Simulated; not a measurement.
## Na2Zr (built on the sites of a database entry of ZrAg2): phonons and vibrational spectra

Aim: the vibrations of Na2Zr (built on the sites of a database entry of ZrAg2), their spectra, and whether the structure is stable.

Method: DFT PBEsol, scalar-relativistic, plane waves, PAW.

The structure was built from a prototype and need not be the compound's stable phase.

### Step 1. Set-up

It takes space group I4/mmm (No. 139, tetragonal). The conventional cell has a = 3.774 Å, b = 3.774 Å, c = 9.595 Å, α = 90.00°, β = 90.00°, γ = 90.00°. Nearest to Zr lie 10 Na at 3.14 Å. Nearest to Na lie 5 Na at 3.05 to 3.31 Å and 5 Zr at 3.14 Å. Farther neighbours are not listed.

### Step 2. Bringing the structure to rest, k-mesh 14×14×14

Harmonic phonons are second derivatives at a point where the forces vanish, and they are wanted at zero stress, so atoms and cell are relaxed first.

Contents of input.yaml:

```yaml
crystal:
  lattice:
    - [-1.88682, 1.88682, 4.7977]
    - [1.88682, -1.88682, 4.7977]
    - [1.88682, 1.88682, -4.7977]
  atoms:
    - { symbol: Zr, position: [0.0, 0.0, 0.0] }
    - { symbol: Na, position: [0.6724923, 0.6724923, 0.0] }
    - { symbol: Na, position: [0.3275077, 0.3275077, 0.0] }
kpoints:
  mp_grid: { grid: [14, 14, 14] }
hamiltonian:
  xc: pbesol
scf:
  occupations: { method: gaussian, width: 0.1 }
output:
  forces: true
  stress: true
  eigenvalues: true
  write_density: true
  write_potential: true
  elf: true
  volumetric_format: npy
relax:
  adjacent_minimum: "off"
  f_tol: 0.005
  max_steps: 80
  cell: { stress_tol: 0.05 }
```

Started as:

```sh
dft run input.yaml --threads 8 --pin off --max-ram 14336MiB --backend cpu --events-out ev --progress --plain --runs-dir out
```

Numbers of over 12 decimals in the logs are rounded to 6 here.

Output:

```text
Engine: dft, aarch64-unknown-linux-gnu
Pseudopotentials: kind: paw
Pseudopotential: Zr, paw, valence charge 12, recommended cutoff 420 eV (normal), Zr.paw
Pseudopotential: Na, paw, valence charge 9, recommended cutoff 420 eV (normal), Na.paw
Functional definition: PBEsol
  exchange = pbesol_x
  correlation = pbesol_c
Crystal: 3 atoms, lattice volume = 68.321 Å³
Basis set: ecut = 420 eV, 1317 PW (Γ), exchange–correlation on 80×80×80 points (8 copies of the dense FFT grid, shifted against one another)
Bands: 19, of which v1, the nominal top of the filled ones, is band 15 counted from 1 (14 counted from 0)
Symmetry: 16 space group operations
Space group: I4/mmm (ITA 139), of the structure as read, at distance tolerance 4.1e-5 Å
k-points: 244 of 2744
Non-local potential: Zr, projectors of the file, l = 0: 3, l = 1: 2, l = 2: 2, l = 3: 2
Non-local potential: Na, projectors of the file, l = 0: 3, l = 1: 2, l = 2: 1
PAW form: soft (Blöchl's): semilocal exchange-correlation on the pseudo side does not see the compensation charge
PAW frozen core: Zr, regenerated for the run's functional, and the local potential with it (the file was generated under x = pbe(κ = 0.804, μ = 0.219515), c = pbe(β = 0.066725))
PAW frozen core: Na, regenerated for the run's functional, and the local potential with it (the file was generated under x = pbe(κ = 0.804, μ = 0.219515), c = pbe(β = 0.066725))
PAW one-centre angular grid: Zr, 590 points (default); XC on 64 Gauss nodes
PAW one-centre angular grid: Na, 110 points (default); XC on 64 Gauss nodes
Initial density: superposition of atomic densities (neutral atoms: chi_scale 0, normalization atom), corrected by the library's trained network
Initial wavefunctions: pseudopotential atomic-orbital guess
Functional: x = pbesol(κ = 0.804, μ = 0.123457), c = pbesol(β = 0.046)
SCF iter   1: F=—  HF=-7077.426140 eV  |F-HF|=—  |Δ(HF+E_count)|=         —  Δρ=7.54e-3  dr2=1.04e-1  ethr=1.77e-3  ⟨swp⟩=4.8  Hψ=18012  notcnv=0
preconditioner: auto → Kerker (q_TF=auto, 2.379 Å⁻¹)  [metal: Δε(μ)=0.007 eV  Ē_g=2.444 eV  σ=0.100 eV  W_gap=0.04  n_scr=14 (ndim 8)  ℏωp=11.0 eV  f_vac=0.000  D(μ)=1.80/eV (n_scr^D=10)]
SCF iter   2: F=—  HF=-7077.406700 eV  |F-HF|=—  |Δ(HF+E_count)|=   1.94e-2  Δρ=3.83e-3  dr2=3.84e-2  ethr=3.48e-4  ⟨swp⟩=1.0  Hψ=6590  notcnv=0
SCF iter   3: F=—  HF=-7077.397134 eV  |F-HF|=—  |Δ(HF+E_count)|=   9.57e-3  Δρ=1.14e-3  dr2=2.43e-3  ethr=1.28e-4  ⟨swp⟩=2.0  Hψ=5234  notcnv=0
SCF iter   4: F=—  HF=-7077.396426 eV  |F-HF|=—  |Δ(HF+E_count)|=   7.08e-4  Δρ=4.56e-4  dr2=2.18e-4  ethr=8.09e-6  ⟨swp⟩=2.4  Hψ=6022  notcnv=0
SCF iter   5: F=—  HF=-7077.396378 eV  |F-HF|=—  |Δ(HF+E_count)|=   4.88e-5  Δρ=1.01e-4  dr2=7.55e-6  ethr=7.28e-7  ⟨swp⟩=2.0  Hψ=5401  notcnv=0
SCF iter   6: F=—  HF=-7077.396377 eV  |F-HF|=—  |Δ(HF+E_count)|=   3.19e-7  Δρ=1.96e-5  dr2=2.29e-7  ethr=2.52e-8  ⟨swp⟩=2.0  Hψ=7554  notcnv=0
SCF iter   7: F=-7077.396377 eV  HF=-7077.396377 eV  |F-HF|=1.85e-9  |Δ(HF+E_count)|=   7.37e-8  Δρ=3.28e-6  dr2=5.28e-9  ethr=3.33e-10  ⟨swp⟩=7.3  Hψ=25650  notcnv=0
the search or the solves at the SCF's close seem to have found levels that the self-consistency loop had missed (the run counts 2). By its estimate they hold under 1e-12 electrons; where the run keeps them, the occupations were computed again with them
SCF 1 converged in 7 iterations: F = -7077.396377 eV  dr2 = 5.28e-9
  greatest PAW one-centre occupation: 0.999 electrons in one spin orbital (limit 2), on the Na atom at site 2 (counted from 0), in its partial waves of l = 0
relax step   1: F+E_penalty+E_count = -7077.39637740 eV  Δ(F+E_penalty+E_count) = +0.000e0 eV  max|allowed force component| = 1.708e-2 eV/Å  Δτ_max = 0.0000 Å  P = +4.799 GPa  Ω = 68.321 Å³  (7 SCF iters, dr2 threshold 1.00e-7 eV, accepted)
Crystal: 3 atoms, lattice volume = 72.480 Å³
Basis set: ecut = 420 eV, 1389 PW (Γ), exchange–correlation on 80×80×80 points (8 copies of the dense FFT grid, shifted against one another)
Initial density: handed on by an earlier stage of this run
Initial wavefunctions: those handed on with the density
iter 1 solved again at ethr=1.65e-5 eV; its pass at ethr=3.10e-3 eV (dr2=4.96e-3 eV) is discarded
SCF iter   1: F=—  HF=-7077.581036 eV  |F-HF|=—  |Δ(HF+E_count)|=         —  Δρ=1.88e-3  dr2=4.77e-3  ethr=1.65e-5  ⟨swp⟩=2.7  Hψ=28322  notcnv=0
preconditioner: auto → Kerker (q_TF=auto, 2.355 Å⁻¹)  [metal: Δε(μ)=0.008 eV  Ē_g=2.347 eV  σ=0.100 eV  W_gap=0.05  n_scr=14 (ndim 8)  ℏωp=10.7 eV  f_vac=0.000  D(μ)=2.71/eV (n_scr^D=24)]
SCF iter   2: F=—  HF=-7077.580431 eV  |F-HF|=—  |Δ(HF+E_count)|=   6.04e-4  Δρ=1.18e-3  dr2=1.77e-3  ethr=1.59e-5  ⟨swp⟩=1.0  Hψ=4644  notcnv=0
SCF iter   3: F=—  HF=-7077.580087 eV  |F-HF|=—  |Δ(HF+E_count)|=   3.45e-4  Δρ=2.58e-4  dr2=6.91e-5  ethr=5.90e-6  ⟨swp⟩=1.9  Hψ=5054  notcnv=0
SCF iter   4: F=—  HF=-7077.580069 eV  |F-HF|=—  |Δ(HF+E_count)|=   1.72e-5  Δρ=1.07e-4  dr2=8.16e-6  ethr=2.30e-7  ⟨swp⟩=2.0  Hψ=6679  notcnv=0
SCF iter   5: F=—  HF=-7077.580068 eV  |F-HF|=—  |Δ(HF+E_count)|=   1.28e-6  Δρ=2.30e-5  dr2=9.13e-7  ethr=2.72e-8  ⟨swp⟩=1.9  Hψ=7593  notcnv=0
SCF iter   6: F=-7077.580068 eV  HF=-7077.580068 eV  |F-HF|=2.67e-8  |Δ(HF+E_count)|=   1.30e-7  Δρ=6.97e-6  dr2=5.25e-8  ethr=1.00e-9  ⟨swp⟩=7.7  Hψ=27230  notcnv=0
SCF 2 converged in 6 iterations: F = -7077.580068 eV  dr2 = 5.25e-8
  Residual-converged pass: ⟨swp⟩=1.0  Hψ=5621  notcnv=0  max |occ|·‖R‖ = 7.1e-9 eV (tolerance 1.0e-8 eV)  dr2=5.25e-8  dr2_onsite=5.24e-9  max |Δocc| = 2.7e-10
relax step   2: F+E_penalty+E_count = -7077.58006791 eV  Δ(F+E_penalty+E_count) = -1.837e-1 eV  max|allowed force component| = 2.474e-2 eV/Å  Δτ_max = 0.0023 Å  P = +2.376 GPa  Ω = 72.480 Å³  energy of the carried Pulay correction = -1.785e-4 eV  (6 SCF iters, dr2 threshold 3.00e-7 eV, accepted)
Crystal: 3 atoms, lattice volume = 75.097 Å³
Basis set: ecut = 420 eV, 1453 PW (Γ), exchange–correlation on 80×80×80 points (8 copies of the dense FFT grid, shifted against one another)
iter 1 solved again at ethr=8.17e-6 eV; its pass at ethr=3.10e-3 eV (dr2=2.45e-3 eV) is discarded
SCF iter   1: F=—  HF=-7077.700737 eV  |F-HF|=—  |Δ(HF+E_count)|=         —  Δρ=1.53e-3  dr2=2.32e-3  ethr=8.17e-6  ⟨swp⟩=2.1  Hψ=28189  notcnv=0
preconditioner: auto → Kerker (q_TF=auto, 2.341 Å⁻¹)  [metal: Δε(μ)=0.004 eV  Ē_g=2.306 eV  σ=0.100 eV  W_gap=0.02  n_scr=10 (ndim 8)  ℏωp=10.5 eV  f_vac=0.000  D(μ)=3.49/eV (n_scr^D=32)]
SCF iter   2: F=—  HF=-7077.700548 eV  |F-HF|=—  |Δ(HF+E_count)|=   1.89e-4  Δρ=9.45e-4  dr2=8.30e-4  ethr=7.74e-6  ⟨swp⟩=1.0  Hψ=4640  notcnv=0
[...]
relax step  22: F+E_penalty+E_count = -7078.87118707 eV  Δ(F+E_penalty+E_count) = -4.523e-3 eV  max|allowed force component| = 9.325e-3 eV/Å  Δτ_max = 0.0074 Å  P = -0.045 GPa  Ω = 76.728 Å³  energy of the carried Pulay correction = -4.752e-4 eV  (5 SCF iters, dr2 threshold 3.00e-7 eV, accepted)
relax step  23: F+E_penalty+E_count = -7078.87126799 eV  Δ(F+E_penalty+E_count) = -8.092e-5 eV  max|allowed force component| = 2.362e-3 eV/Å  Δτ_max = 0.0023 Å  P = +0.006 GPa  Ω = 76.585 Å³  energy of the carried Pulay correction = -4.618e-4 eV  (5 SCF iters, dr2 threshold 9.95e-9 eV, accepted)
relax step  24: F+E_penalty+E_count = -7078.91544761 eV  Δ(F+E_penalty+E_count) = -4.418e-2 eV  max|allowed force component| = 1.629e-3 eV/Å  Δτ_max = 0.0000 Å  P = +0.793 GPa  Ω = 76.585 Å³  stress off target by 2.15e0 GPa  SCF on the basis re-selected at this cell (its energy is not comparable with the rows above)  (8 SCF iters)
relax step  25: F+E_penalty+E_count = -7078.93899352 eV  Δ(F+E_penalty+E_count) = -2.355e-2 eV  max|allowed force component| = 1.306e-3 eV/Å  Δτ_max = 0.0117 Å  P = +0.360 GPa  Ω = 78.186 Å³  energy of the carried Pulay correction = -6.322e-5 eV  (6 SCF iters, dr2 threshold 3.00e-7 eV, accepted)
relax step  26: F+E_penalty+E_count = -7078.95365816 eV  Δ(F+E_penalty+E_count) = -1.466e-2 eV  max|allowed force component| = 3.718e-2 eV/Å  Δτ_max = 0.0176 Å  P = +0.419 GPa  Ω = 78.829 Å³  energy of the carried Pulay correction = -9.374e-5 eV  (5 SCF iters, dr2 threshold 3.00e-7 eV, accepted)
relax step  27: F+E_penalty+E_count = -7078.96242738 eV  Δ(F+E_penalty+E_count) = -8.769e-3 eV  max|allowed force component| = 5.806e-2 eV/Å  Δτ_max = 0.0192 Å  P = -0.255 GPa  Ω = 80.379 Å³  energy of the carried Pulay correction = -1.842e-4 eV  (7 SCF iters, dr2 threshold 3.00e-7 eV, accepted)
relax step  28: F+E_penalty+E_count = -7078.96683530 eV  Δ(F+E_penalty+E_count) = -4.408e-3 eV  max|allowed force component| = 1.136e-2 eV/Å  Δτ_max = 0.0199 Å  P = +0.114 GPa  Ω = 80.303 Å³  energy of the carried Pulay correction = -1.784e-4 eV  (6 SCF iters, dr2 threshold 3.00e-7 eV, accepted)
relax step  29: F+E_penalty+E_count = -7078.96806666 eV  Δ(F+E_penalty+E_count) = -1.231e-3 eV  max|allowed force component| = 4.934e-3 eV/Å  Δτ_max = 0.0029 Å  P = +0.014 GPa  Ω = 80.460 Å³  energy of the carried Pulay correction = -1.891e-4 eV  (6 SCF iters, dr2 threshold 2.43e-7 eV, accepted)
relax step  30: F+E_penalty+E_count = -7078.96813544 eV  Δ(F+E_penalty+E_count) = -6.878e-5 eV  max|allowed force component| = 6.683e-5 eV/Å  Δτ_max = 0.0009 Å  P = +0.007 GPa  Ω = 80.484 Å³  energy of the carried Pulay correction = -1.907e-4 eV  (6 SCF iters, dr2 threshold 2.28e-8 eV, accepted)
relax step  31: F+E_penalty+E_count = -7078.96895783 eV  Δ(F+E_penalty+E_count) = -8.224e-4 eV  max|allowed force component| = 1.753e-4 eV/Å  Δτ_max = 0.0000 Å  P = +0.027 GPa  Ω = 80.484 Å³  stress off target by 7.68e-2 GPa  SCF on the basis re-selected at this cell (its energy is not comparable with the rows above)  (7 SCF iters)
relax step  32: F+E_penalty+E_count = -7078.96899273 eV  Δ(F+E_penalty+E_count) = -3.490e-5 eV  max|allowed force component| = 1.221e-3 eV/Å  Δτ_max = 0.0007 Å  P = -0.007 GPa  Ω = 80.627 Å³  energy of the carried Pulay correction = -4.626e-6 eV  (5 SCF iters, dr2 threshold 1.48e-8 eV, accepted)
iter 1 solved again at ethr=9.32e-9 eV; its pass at ethr=3.10e-3 eV (dr2=2.79e-6 eV) is discarded
SCF iter   1: F=—  HF=-7078.969080 eV  |F-HF|=—  |Δ(HF+E_count)|=         —  Δρ=1.47e-4  dr2=4.61e-7  ethr=9.32e-9  ⟨swp⟩=3.4  Hψ=33240  notcnv=0
preconditioner: auto → Kerker (q_TF=auto, 2.314 Å⁻¹)  [metal: Δε(μ)=0.007 eV  Ē_g=3.104 eV  σ=0.100 eV  W_gap=0.04  n_scr=14 (ndim 8)  ℏωp=10.1 eV  f_vac=0.000  D(μ)=3.26/eV (n_scr^D=22)]
SCF iter   2: F=—  HF=-7078.969021 eV  |F-HF|=—  |Δ(HF+E_count)|=   5.91e-5  Δρ=7.44e-5  dr2=1.01e-7  ethr=1.54e-9  ⟨swp⟩=1.9  Hψ=5313  notcnv=0
SCF iter   3: F=—  HF=-7078.968997 eV  |F-HF|=—  |Δ(HF+E_count)|=   2.38e-5  Δρ=6.81e-6  dr2=2.36e-9  ethr=3.36e-10  ⟨swp⟩=2.0  Hψ=5429  notcnv=0
SCF iter   4: F=—  HF=-7078.968997 eV  |F-HF|=—  |Δ(HF+E_count)|=   1.95e-7  Δρ=3.32e-7  dr2=1.91e-10  ethr=7.86e-12  ⟨swp⟩=2.8  Hψ=8250  notcnv=0
SCF iter   5: F=—  HF=-7078.968997 eV  |F-HF|=—  |Δ(HF+E_count)|=  1.09e-10  Δρ=1.25e-7  dr2=8.63e-11  ethr=1.00e-12  ⟨swp⟩=5.0  Hψ=20646  notcnv=0
SCF iter   6: F=-7078.968997 eV  HF=-7078.968997 eV  |F-HF|=1.09e-11  |Δ(HF+E_count)|=  3.64e-12  Δρ=4.92e-8  dr2=1.17e-11  ethr=1.00e-12  ⟨swp⟩=4.0  Hψ=18413  notcnv=0
SCF 33 converged in 6 iterations: F = -7078.968997 eV  dr2 = 1.17e-11
relax step  33: F+E_penalty+E_count = -7078.96899701 eV  Δ(F+E_penalty+E_count) = -4.280e-6 eV  max|allowed force component| = 1.235e-3 eV/Å  Δτ_max = 0.0000 Å  P = -0.007 GPa  Ω = 80.627 Å³  stress off target by 7.18e-3 GPa  SCF on the basis re-selected at this cell (its energy is not comparable with the rows above)  (6 SCF iters)
basis re-selected at this cell: Δ(F+E_penalty+E_count) = -4.280e-6 eV, ΔP = -0.000 GPa vs the last step (what re-selecting the basis moved, of the pressure what is left beyond the Pulay correction that the steps carried, after the strain that the cell walked since its last selection, with what the two solves' SCF thresholds leave and, on support functions, any second-order correction that the steps lacked; it is no m [...]
SCF converged after 6 iterations
Free energy (F): -7078.968997 eV
Harris-Foulkes:  -7078.968997 eV  (|F-HF|=1.09e-11)
Internal energy: -7078.952681 eV  (E = F + TS)
E sigma→0 (E₀):  -7078.960839 eV
Entropy (-TS):   -0.016316 eV (-5.439 meV/atom)
Fermi energy:    5.949386 eV
--- Per-component energies (eV) ---
  E_band       = -590.991989
  E_kinetic    = 572.734266
  E_local      = -3586.174569  (includes V_loc(G=0)·N_el)
  E_nonlocal   = 315.883333
  E_hartree    = 1276.682129
  E_xc         = -235.101256
  E_vxc        = -286.867393  (∫ρ·V_xc dr)
  E_paw        = -3407.332488  (= ΣΔE_a)
  E_vpaw       = -159.931842  (= ΣTr[D̂ρ^β])
  E_aug_tail   = -0.000026  (compensation charges beyond the density's cutoff)
  E_ewald      = -2015.919179
  E_core_change = 0.275108  (= ΣΔE_core)
  E_smearing   = -0.016316  (= −TS)
  E_closure    = -0.000000  (closes the sum)
  Σ components = -7078.968997   (vs F -7078.968997, Δ=0.00e0)
--- Forces (eV/Å), atoms counted from 1 ---
  atom   1  Zr     0.00000000    -0.00000000     0.00000000
  atom   2  Na    -0.00000000    -0.00000000    -0.00123532
  atom   3  Na     0.00000000     0.00000000     0.00123532
  max |Σ_I F_I| component: 6.51e-19 eV/Å
--- Stress (GPa, compression-positive) ---
       -0.007183       0.000000       0.000000
        0.000000      -0.007183      -0.000000
       -0.000000      -0.000000      -0.006045
  P = ⅓ Tr σ = -0.0068 GPa (-0.068 kbar)
--- Band table (eV; the first three rows and the last of 244) ---
  k-point 0: bands = [... 11 lower, -18.4690, 1.5068, 3.2902, 3.8444, 4.6486, 5.5045, 9.0430, 9.4372]
  k-point 1: bands = [... 11 lower, -18.4673, 1.7356, 3.5063, 3.9598, 4.8573, 5.6439, 8.4884, 9.1780]
  k-point 2: bands = [... 11 lower, -18.4628, 2.3789, 4.1349, 4.2745, 5.4678, 6.0484, 8.0453, 8.5334]
  k-point 243: bands = [... 11 lower, -18.4691, 1.6675, 2.6423, 4.3714, 4.6486, 5.8322, 8.1597, 9.4372]
--- Relaxed structure (29 steps of the walk, 28 accepted, 4 SCFs on fresh bases) ---
  F+E_penalty+E_count = -7078.96899701 eV   max|allowed force component| = 1.235e-3 eV/Å   (the final SCF, on the basis selected at the relaxed cell)
  cell:  # Å, volume = 80.6268 Å³
    - [-1.481204, 1.481204, 9.187350]
    - [1.481204, -1.481204, 9.187350]
    - [1.481204, 1.481204, -9.187350]
  atoms:
    - { symbol: Zr, position: [2.1091815404321671e-19, 2.1091815404321643e-19, 0] }
    - { symbol: Na, position: [0.658470, 0.658470, 0] }
    - { symbol: Na, position: [0.341530, 0.341530, 0] }
```

Run time: 77 s. Hardware: 8 threads of Arm Neoverse V2, shared host; peak memory 0.85 GiB; 9.8 min of CPU time.

The steps of the relaxation (22 of 33):

```
step  energy less that of the first step (eV)  largest force component (eV/Å)  pressure (GPa)  volume (Å³)
   1                                   0.0000                          0.0171            4.80        68.32
   3                                  -0.3041                          0.0342            1.06        75.10
   4                                  -0.3985                          0.0169            0.37        76.32
   6                                  -0.5746                          0.0478            0.14        74.81
   7                                  -0.6652                          0.0939            0.33        73.28
   9                                  -0.7211                          0.1926            0.20        68.98
  10                                  -0.7335                          0.0209            1.27        68.76
  12                                  -0.7405                          0.0111            0.15        69.92
  13                                  -0.7406                          0.0020           -0.02        70.11
  15                                  -1.0287                          0.0189            2.71        70.49
  16                                  -1.1396                          0.0260            2.00        71.95
  18                                  -1.3269                          0.0265            1.71        72.88
  19                                  -1.3951                          0.0125            1.00        74.59
  21                                  -1.4703                          0.0004            0.08        76.61
  22                                  -1.4748                          0.0093           -0.05        76.73
 24*                                  -1.5191                          0.0016            0.79        76.59
  25                                  -1.5426                          0.0013            0.36        78.19
  27                                  -1.5661                          0.0581           -0.26        80.38
  28                                  -1.5705                          0.0114            0.11        80.30
  30                                  -1.5718                          0.0001            0.01        80.48
 31*                                  -1.5726                          0.0002            0.03        80.48
 33*                                  -1.5726                          0.0012           -0.01        80.63
```

Relaxation steps marked * repeat the geometry before them on a plane-wave basis chosen anew for their cell, so energy and pressure can jump there. Other such steps can lie between the rows shown. Relaxation step 11 was tried and not accepted.

The run keeps the 16 symmetry operations that it works with, so distortions that break them were not tested.

```
     cell as run  before   after   change
           a (Å)   5.490   9.423  +71.6 %
           b (Å)   5.490   9.423  +71.6 %
           c (Å)   5.490   9.423  +71.6 %
           α (°)  139.80  161.91  +15.8 %
           β (°)  139.80  161.91  +15.8 %
           γ (°)   58.16   25.69  -55.8 %
volume (Å³/atom)   22.77   26.88  +18.0 %
```

The atoms that moved most (Å, as changes of fractional coordinates times the final cell):

```
atom     dx     dy      dz  length
 Na2  0.000  0.000  -0.258   0.258
 Na3  0.000  0.000   0.258   0.258
```

The relaxed structure:

```
Zr Na
1.0
    -1.48120    1.48120    9.18735
     1.48120   -1.48120    9.18735
     1.48120    1.48120   -9.18735
Zr Na
1 2
Direct
  0.00000 0.00000 0.00000
  0.65847 0.65847 0.00000
  0.34153 0.34153 0.00000
```

Numbers from this step:

| Item | Value |
| --- | --- |
| pressure | -0.006804 GPa |
| volume per atom | 26.88 Å³ |
| gap on the k-mesh | 0 eV |

Electrostatic potential energy in the ab plane of the cell as run, not the conventional one, at fractional z = 1.000, with atoms of Zr and Na within 0.2 Å of it. With pseudopotentials it is smooth inside the atoms' cores, unlike the true potential.

Values in eV, 13 rows by 16 columns, each cell a mean:
```
-61 -58 -15   5   8   6   5   6   8   8   7   7   8   8   2 -26
-14 -46 -43  -8   5   7   4   1   2   6   8   8   8   8   8   4
  6  -2 -17 -16  -1   7   7   1 -17 -12   4   8   8   8   8   8
  7   7   5   0   0   5   8   7  -6 -51 -36   0   7   8   8   7
  6   6   7   7   6   6   8   9   8  -7 -52 -47  -3   7   8   7
  7   4   2   5   8   9   9   9   9   8  -1 -35 -32   0   7   8
  8   6  -1 -15  -5   7   9   9   9   9   9   5  -6  -5   3   7
  8   8   5 -12 -51 -25   4   9   9   8   8   8   7   4   3   5
  7   8   8   5 -16 -59 -37   2   9   8   6   5   6   7   7   6
  7   8   8   8   6  -8 -44 -27   3   8   7   1  -4   0   6   8
  7   8   8   8   8   7   2 -11  -5   5   8   4 -10 -28 -17   1
 -6   6   8   8   8   8   8   6   3   3   6   7   2 -25 -57 -40
-54 -12   5   8   7   7   7   8   7   6   6   7   7   1 -33 -65
```
Columns run along a (9.4 Å; values clipped at the 3rd and 97th percentile), rows up along b (9.4 Å). Atoms in or near the plane, at fractional coordinates: Zr at (0.00, 0.00), Na at (0.66, 0.66), Na at (0.34, 0.34).

(Continued in part 2 of 2.)

[Logs are printed without paths, hosts, clocks, repeated set-up lines and the standing remarks that a program may print on its own settings, such as how far it seeks lower states.]

[Hosts, paths, dates, database ids (printed as entryN), source tags and the programs' standing remarks are cut or masked in the printed files.]
